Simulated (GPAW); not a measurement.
# Calculated records

### Ballistic transport through a Sb chain with one Li atom in line, cheap and dear

The cell holds 9 atoms: 8 Sb and 1 Li. Cell: a = 9.000 Å, b = 9.000 Å, c = 24.757 Å, α = 90.0°, β = 90.0°, γ = 90.0°. Regions: left lead, 4 atoms (4 Sb); channel, 1 atom (1 Li); right lead, 4 atoms (4 Sb). Vacuum lies along a and b. The structure is stacked along c, and the current runs across the ab planes.

```xyz
9
Lattice="9.0000 0.0000 0.0000 0.0000 9.0000 0.0000 0.0000 0.0000 24.7574" Properties=species:S:1:pos:R:3
Sb    4.5000    4.5000    1.3750
Sb    4.5000    4.5000    4.1250
Sb    4.5000    4.5000    6.8750
Sb    4.5000    4.5000    9.6250
Li    4.5000    4.5000   12.3787
Sb    4.5000    4.5000   15.1324
Sb    4.5000    4.5000   17.8824
Sb    4.5000    4.5000   20.6324
Sb    4.5000    4.5000   23.3824
```

- method: GPAW LCAO, PAW setups; Landauer transmission from Green's functions with principal layers (ASE), zero bias (and 1 further level or step)
- program: GPAW 26.7.0
- settings of one run: DZP basis, PBE, grid spacing 0.2 Å, smearing width 0.1 eV, energies (-3, 3, 0.075) eV, broadening 0.0001 eV, 1×1×3 SCF mesh, 20 k-points along the leads, period 5.5 Å, temperature 300 K, bias (0.1, 0.2, 0.5, 1, 1.5, 2) V
- cost: 6 runs, 1.9 min in all on 1 thread of Arm Neoverse V2, shared host (the runs of this entry)
- notes: The geometry was built from estimated bond lengths and not relaxed, so the numbers describe this model structure. The run had no spin polarisation, so a magnetic state, which chains and small molecules with open shells often have, wasn’t tested. Spin-orbit coupling is left out, which matters for the heavy atoms here. The currents use the zero-bias T(E) throughout, which holds only while the bias is small against the distance to the nearest feature.
- conductance: 0.112 G₀
- transmission at the Fermi level, mean of the spins: 0.112
- thermopower: -5.16 μV/K

In the dzp basis the junction conducts 0.112 G₀ at 300 K, with T = 0.112 a spin at the Fermi level; the szp basis reaches that conductance within 10 %. At the Fermi level the three most open eigenchannels pass 0.042, 0.035 and 0.035.

[Logs are printed without paths, hosts, clocks, repeated set-up lines and the standing remarks that a program may print on its own settings, such as how far it seeks lower states.]

[Hosts, paths, dates, database ids (printed as entryN), source tags and the programs' standing remarks are cut or masked in the printed files.]
